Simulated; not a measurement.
# PtSSe/PtSSe (1T bilayer): band gap by G0W0 on HSE06, part 2 of 2

Wanted: the gap of PtSSe/PtSSe (1T bilayer) with a many-body correction, and the time that it takes.

HSE06, then G0W0 on it, plane waves, PAW. Known limits of the many-body steps: finite bands, screening cutoff and k mesh; no spin-orbit coupling in G0W0; no spin polarisation.

So far. Step 2 (The starting point: HSE06): Over mesh and listed points the gap is 1.122 eV, from k = (0.067, 0.067, 0.000) to k = (0.267, 0.267, 0.000). The least direct gap found is 1.806 eV, at k = (0.000, 0.167, 0.000). On the 6×6×1 mesh alone the same run gives 1.435 eV, so that mesh misses an edge of HSE06: 1.435 − 1.122 = +0.313 eV. The program's warnings for this run: metallic iterate.

In doubt: masses and optical values from hybrid runs of this build are listed as unsure (step 3), which bears on the screening that GW takes from such a start.

**3. The quasiparticle correction**

G0W0 replaces the xc potential by a self-energy built once from the orbitals of the start. Levels are corrected in the window of bands that the input names, at points of the mesh.

This step: G0W0 on HSE06, plane waves, PAW; PAW set soft_1.

Input file input.yaml:

```yaml
crystal:
  lattice:
    - [3.5939179393, 0.0, 0.0]
    - [-1.7969589697, 3.1124242346, 0.0]
    - [0.0, 0.0, 38.1]
  atoms:
    - { symbol: Pt, position: [0.0, 0.0, 0.4376916655] }
    - { symbol: S, position: [0.3333333333, 0.6666666667, 0.469094015] }
    - { symbol: Se, position: [0.6666666667, 0.3333333333, 0.4024793066] }
    - { symbol: Pt, position: [0.6666666667, 0.3333333333, 0.5623057712] }
    - { symbol: S, position: [0.0, 0.0, 0.5311928772] }
    - { symbol: Se, position: [0.3333333333, 0.6666666667, 0.5975206934] }
  periodic: [true, true, false]
kpoints:
  mp_grid: { grid: [6, 6, 1] }
hamiltonian:
  xc: hse06
  pseudopotentials: { kind: paw, paw: { folder: soft_1 } }
scf:
  occupations: { method: fixed }
gw:
  n_empty_bands: 292
  ecut_chi: 45
  qp_bands: [v2, c2]
  qp_kpoints: band_edges
  screening: { model: contour_deformation }
```

On the command line:

```sh
$ dft run input.yaml --threads 8 --pin off --max-ram 17510MiB --backend cpu --events-out ev --progress --plain --runs-dir out
```

Numbers of over 12 decimals in the logs are rounded to 6 here.

The log of the run:

```text
[...]
Crystal: 6 atoms, lattice volume = 426.179 Å³
Basis set: ecut = 420 eV, 8191 PW (Γ)
Bands: 48, of which v1, the nominal top of the filled ones, is band 40 counted from 1 (39 counted from 0)
Symmetry: 6 space group operations
[...]
k-points: 7 of 36 (time reversal used)
[...]
SCF iter  11: F=-37793.661459 eV  HF=-37793.661465 eV  |F-HF|=6.66e-6  |Δ(HF+E_count)|=   4.91e-5  Δρ=7.91e-5  dr2=1.62e-5  ethr=3.28e-7  ⟨swp⟩=3.3  Hψ=829  notcnv=0
SCF 1 stopped early in 11 iterations: F = -37793.661459 eV  dr2 = 1.62e-5
[...]
Frozen-core exchange: fock
SCF iter   1: F=—  HF=-37802.056499 eV  |F-HF|=—  |Δ(HF+E_count)|=         —  Δρ=3.47e-3  dr2=2.63e-2  ethr=2.03e-7  ⟨swp⟩=15.4  Hψ=2138  notcnv=1
[...]
SCF iter  10: F=-37802.070636 eV  HF=-37802.070636 eV  |F-HF|=6.80e-7  |Δ(HF+E_count)|=   5.56e-6  Δρ=1.47e-5  dr2=1.04e-5  ethr=4.85e-8  ⟨swp⟩=3.0  Hψ=761  notcnv=0
SCF 2 stopped early in 10 iterations: F = -37802.070636 eV  dr2 = 1.04e-5
hybrid outer 1: dexx = +3.557e-2 eV, tail = 2.28e-4 eV
[...]
Frozen-core exchange: fock
SCF iter   1: F=—  HF=-37802.071061 eV  |F-HF|=—  |Δ(HF+E_count)|=         —  Δρ=6.04e-5  dr2=1.03e-5  ethr=1.42e-6  ⟨swp⟩=3.7  Hψ=783  notcnv=0
[...]
SCF iter   6: F=-37802.071066 eV  HF=-37802.071066 eV  |F-HF|=9.05e-9  |Δ(HF+E_count)|=   1.57e-8  Δρ=7.35e-7  dr2=3.94e-8  ethr=2.18e-10  ⟨swp⟩=3.4  Hψ=782  notcnv=0
SCF 3 converged in 6 iterations: F = -37802.071066 eV  dr2 = 3.94e-8
[...]
NSCF: frozen V_eff on 7 k-points
Exchange-term sweep: 0 of 7 (spin, k) points
Exchange-term sweep: 1 of 7 (spin, k) points
Exchange-term sweep: 2 of 7 (spin, k) points
Exchange-term sweep: 3 of 7 (spin, k) points
Exchange-term sweep: 4 of 7 (spin, k) points
Exchange-term sweep: 5 of 7 (spin, k) points
Exchange-term sweep: 6 of 7 (spin, k) points
Exchange-term sweep: 7 of 7 (spin, k) points
G₀W₀ screening: q 1/7
[... further progress lines ...]
[...]
Free energy (F): -37802.071067 eV
Frozen-core exchange: fock
[...]
Internal energy: -37802.071067 eV  (E = F + TS)
E sigma→0 (E₀):  -37802.071067 eV
Fermi energy:    -5.405710 eV
[...]
--- Band table (eV; the first three rows and the last of 7) ---
  k-point 0: bands = [... 36 lower, -6.4590, -6.1129, -6.1129, -5.5152, -2.4142, -2.4142, -2.0188]
  k-point 1: bands = [... 36 lower, -6.5740, -6.5462, -6.1927, -5.4057, -3.6001, -3.2772, -2.8022]
  k-point 2: bands = [... 36 lower, -7.4713, -7.0836, -6.9893, -6.5536, -3.6611, -2.9873, -2.8886]
  k-point 6: bands = [... 36 lower, -7.7433, -7.6631, -7.2924, -7.0457, -3.9704, -3.6350, -3.2346]
  the weakly bound empty levels are not read free of the cell's end (exact_exchange)
  guard bands above this table: 5 of the run's 48 bands. The solve was not asked for them (output.publish_guard_bands: true or output.eigenvalues: true publishes all)
--- G₀W₀: contour deformation, 7 samples at zero and on the imaginary axis and 2 off it, 36 q-points, 292 empty bands' worth ---
  eigenvalues of the whole cell's RPA ε∞ on this k-mesh (on a slab, of 1 + 4πα/V) = 1.2332, 4.3511, 4.3511; static W/v taken at q = 0 is 0.408122
  gw.qp_kpoints: band_edges: 6 of 7 stored k-points solved, in 1 pass; an edge of the gap read off the rows below is read off those points alone
    valence top: of the k-points left out ik 3 came nearest to being solved in a further pass, in band 40 (counted from 1, as in the quasiparticle table): it holds the edge there only if its correction is more favourable than any solved in that band by at least 1.864 eV; those differ by 0.217 eV
    conduction bottom: of the k-points left out ik 3 came nearest to being solved in a further pass, in band 41 (counted from 1, as in the quasiparticle table): it holds the edge there only if its correction is more favourable than any solved in that band by at least 1.166 eV; those differ by 0.084 eV
    ik  band        ε_KS         Σx   Σc(E_QP)       V_xc       Z   E_QP_lin       E_QP  E_QP is
     0    39     -6.1129   -18.1827     1.6686   -16.8742  0.7638    -5.7551    -5.7527  root
     0    40     -5.5152   -17.8381     1.5359   -16.6531  0.7612    -5.1664    -5.1642  root
     0    41     -2.4142   -16.6708    -2.7256   -20.1790  0.7457    -1.6139    -1.6317  root
     0    42     -2.4142   -16.6708    -2.7256   -20.1790  0.7457    -1.6139    -1.6317  root
     1    39     -6.1927   -19.6354     1.9537   -18.0918  0.7640    -5.7858    -5.7826  root
     1    40     -5.4057   -19.4715     1.6681   -18.2295  0.7648    -4.9826    -4.9796  root
     1    41     -3.6001   -16.0424    -2.4773   -19.2412  0.7695    -2.8662    -2.8787  root
     1    42     -3.2772   -16.0186    -2.5594   -19.3188  0.7662    -2.5219    -2.5364  root
     2    39     -6.9893   -19.9823     2.3455   -18.0249  0.7490    -6.6046    -6.6013  root
     2    40     -6.5536   -19.9824     2.2134   -18.1726  0.7530    -6.1537    -6.1500  root
     2    41     -3.6611   -16.8830    -2.6196   -20.2480  0.7684    -2.9021    -2.9158  root
     2    42     -2.9873   -15.9391    -2.8375   -19.4985  0.7576    -2.2469    -2.2654  root
     4    39     -6.4015   -19.0531     2.0159   -17.3943  0.7581    -6.0471    -6.0444  root
     4    40     -5.9825   -20.5343     2.0933   -18.8899  0.7612    -5.5374    -5.5336  root
     4    41     -3.7932   -15.3887    -2.6102   -18.6979  0.7696    -3.0825    -3.0942  root
     4    42     -3.4971   -16.3155    -2.7092   -19.7592  0.7661    -2.7489    -2.7627  root
     5    39     -7.0545   -22.0174     2.6985   -19.7873  0.7506    -6.5910    -6.5861  root
     5    40     -6.7682   -21.9693     2.6373   -19.8161  0.7512    -6.2894    -6.2840  root
     5    41     -3.7262   -15.9464    -2.6600   -19.3158  0.7667    -3.0041    -3.0167  root
     5    42     -3.3335   -15.8377    -2.7989   -19.3542  0.7616    -2.6012    -2.6159  root
     6    39     -7.2924   -23.9395     3.1444   -21.3444  0.7455    -6.7505    -6.7430  root
     6    40     -7.0457   -23.9295     3.1103   -21.3867  0.7459    -6.4855    -6.4782  root
     6    41     -3.9704   -16.2262    -2.7060   -19.6503  0.7663    -3.2396    -3.2523  root
     6    42     -3.6350   -15.8095    -2.7669   -19.2878  0.7635    -2.9105    -2.9236  root
```

Elapsed: 6.7 min, on 8 threads of Arm Neoverse V1, shared host; peak memory 11 GiB.

Numbers from this step:

| Quantity | Value |
| --- | --- |
| bands summed | 332 |
| plane waves in the screening matrix | 239 |
| q-points in the mesh | 36 |
| G0W0 gap over the corrected points | 1.727 eV |
| k of the valence top | 0, 0.1667, 0 |
| k of the conduction bottom | 0.3333, 0.3333, 0 |
| starting gap on the mesh | 1.435 eV |
| Z at the valence top | 0.7648 |
| Z at the conduction bottom | 0.7663 |
| least direct G0W0 gap over the corrected points | 2.101 eV |

Over 6 of 7 irreducible mesh points the G0W0 gap is 1.727 eV, from k = (0.000, 0.167, 0.000) to k = (0.333, 0.333, 0.000). The HSE06 gap of this run on the mesh is 1.435 eV. The two states that bound the G0W0 gap lie that far apart at the start, so the correction of the gap is 1.727 − 1.435 = +0.292 eV. The program's warnings for this run: metallic iterate.

Labels follow the order of the start: v1 is the top filled band, c1 the lowest empty one; levels that stay degenerate share a row, the window can cut a multiplet, doubted levels are not marked in this list, bands outside the window were not corrected, and the list may be a part of the corrected levels. The levels before and after the correction (eV, zero at the valence-band top of each column):

```tsv
	conduction bottom	valence top
HSE06	1.44	0.00
G0W0	1.73	0.00
```

```tsv
	level	occupation	energy (eV)
HSE06	(0 0.167 0) v2	2	-0.787
HSE06	(0 0.167 0) v1	2	0.000
HSE06	(0 0.167 0) c1	0	1.806
HSE06	(0 0.167 0) c2	0	2.128
HSE06	(0.333 0.333 0) v2	2	-1.887
HSE06	(0.333 0.333 0) v1	2	-1.640
HSE06	(0.333 0.333 0) c1	0	1.435
HSE06	(0.333 0.333 0) c2	0	1.771
G0W0	(0 0.167 0) v2	2	-0.803
G0W0	(0 0.167 0) v1	2	0.000
G0W0	(0 0.167 0) c1	0	2.101
G0W0	(0 0.167 0) c2	0	2.443
G0W0	(0.333 0.333 0) v2	2	-1.763
G0W0	(0.333 0.333 0) v1	2	-1.499
G0W0	(0.333 0.333 0) c1	0	1.727
G0W0	(0.333 0.333 0) c2	0	2.056
```

The parts of the quasiparticle energy for the two states that bound the G0W0 gap, in eV on the run's own scale (QP = start + Σx + Σc − Vxc, with Σc at the quasiparticle energy):

```tsv
edge	k	band	start	Σx	Σc	Vxc	Z	QP
valence top	(0.000, 0.167, 0.000)	40	−5.406	−19.471	1.668	−18.230	0.765	−4.980
conduction bottom	(0.333, 0.333, 0.000)	41	−3.970	−16.226	−2.706	−19.650	0.766	−3.252
```

For a hybrid start, Vxc holds its share of exact exchange.

**4. Side by side**

Each gap is the least one over the points named; times are wall times on shared hosts, not benchmarks. A G0W0 time includes the run's own self-consistent start. Runs with listed points see these and the mesh alone, so an edge that moves elsewhere is missed.

```tsv
level	mesh	files, cutoff	bands summed, screening	points	gap (eV)	valence top	conduction bottom	least direct gap (eV)	time
HSE06	6×6×1	soft_1 PAW, 420 eV	-	mesh and listed points	1.122	(0.067, 0.067, 0.000)	(0.267, 0.267, 0.000)	1.806	2.3 min
G0W0@HSE06	6×6×1	soft_1 PAW, 420 eV	332, 45 eV	6 of 7 irreducible mesh points	1.727	(0.000, 0.167, 0.000)	(0.333, 0.333, 0.000)	2.101	6.7 min
```

**5. What came out**

| Item | Value |
| --- | --- |
| HSE06 gap over mesh and listed points | 1.122 eV, from k = (0.067, 0.067, 0.000) to k = (0.267, 0.267, 0.000) |
| G0W0@HSE06 gap over 6 of 7 irreducible mesh points | 1.727 eV, from k = (0.000, 0.167, 0.000) to k = (0.333, 0.333, 0.000) |
| GW settings | 6×6×1 mesh, 292 empty bands, screening to 45 eV, PAW set soft_1 files |
| known limits | finite bands, screening cutoff and k mesh; no spin-orbit coupling in G0W0; no spin polarisation |

Over 6 of 7 irreducible mesh points the G0W0 gap is 1.727 eV, from k = (0.000, 0.167, 0.000) to k = (0.333, 0.333, 0.000). The HSE06 gap of this run on the mesh is 1.435 eV. The two states that bound the G0W0 gap lie that far apart at the start, so the correction of the gap is 1.727 − 1.435 = +0.292 eV. The valence state moves by −4.980 − (−5.406) = +0.426 eV and the conduction state by −3.252 − (−3.970) = +0.718 eV, on the run's own scale; how far single levels stand from their limit in bands is not shown. Over mesh and listed points, HSE06 puts the valence top at k = (0.067, 0.067, 0.000) and conduction bottom at k = (0.267, 0.267, 0.000), where no G0W0 correction was computed. The G0W0 gap over the whole zone is therefore not known from this run; at its settings it can only be equal to or under the 1.727 eV found, and no correction is carried over from another point. For the start itself the gap is 1.122 eV over mesh and listed points and 1.435 eV on the mesh of the G0W0 run. No second run with other bands and screening cutoff is shown, so the distance to the basis limit is not known. On another start, G0W0@PBEsol runs of this series (6×6×1 mesh, soft_1 PAW; not shown as steps) give 1.291 eV with 294 bands and 41 eV and 1.368 eV with 668 bands and 75 eV. G0W0 on other starts in this series, not shown as steps and not all at these settings: 1.291 eV on PBEsol (6×6×1, soft_1 PAW, 294 bands, 41 eV). Two runs of this series at another level, not shown as steps, test spin-orbit coupling. PBEsol+SOC against PBEsol: 0.452 − 0.487 = −0.035 eV, with the same mesh, set of files (read in its fully relativistic form for the spin-orbit run) and cutoff, and both edges at the same k points. The spin-orbit run sees mesh and listed points alone, so its gap is an upper bound: the coupling can move an edge off these points, the more so as this crystal has no centre of inversion, and the change over the zone, its sign included where it is small, is not known. What spin-orbit coupling does to the G0W0 levels was not computed, so no sum with the G0W0 gap is formed. For the G0W0 step: the program's warnings for this run: metallic iterate. The G0W0 runs are scalar-relativistic. The runs have no spin polarisation, and the cell holds Pt; whether a magnetic state lies lower is not shown here. Where d states form a band edge, one-shot GW is known to depend on its start; the orbital character of the edges was not analysed here. No pair of G0W0 runs that differ in the mesh alone is shown (6×6×1 is a supercell whose nearest images lie 22 Å apart), so the error from the mesh is not known here. G0W0 is shown with one set of atomic data (soft_1 PAW), so the error from the files is not known here.

[Paths, hosts, dates, memory and timing lines, banners, echoed tables and standing remarks are left out of the program output.]

[Logs are printed without paths, hosts, clocks, repeated set-up lines and the standing remarks that a program may print on its own settings, such as how far it seeks lower states.]

[Runs of the session that timed out or met a known fault of the program may be left out.]

[Cells called generated may have been cut or substituted from an entry of the Crystallography Open Database or the Materials Project.]

[Hosts, paths, dates, database ids (printed as entryN), source tags and the programs' standing remarks are cut or masked in the printed files.]
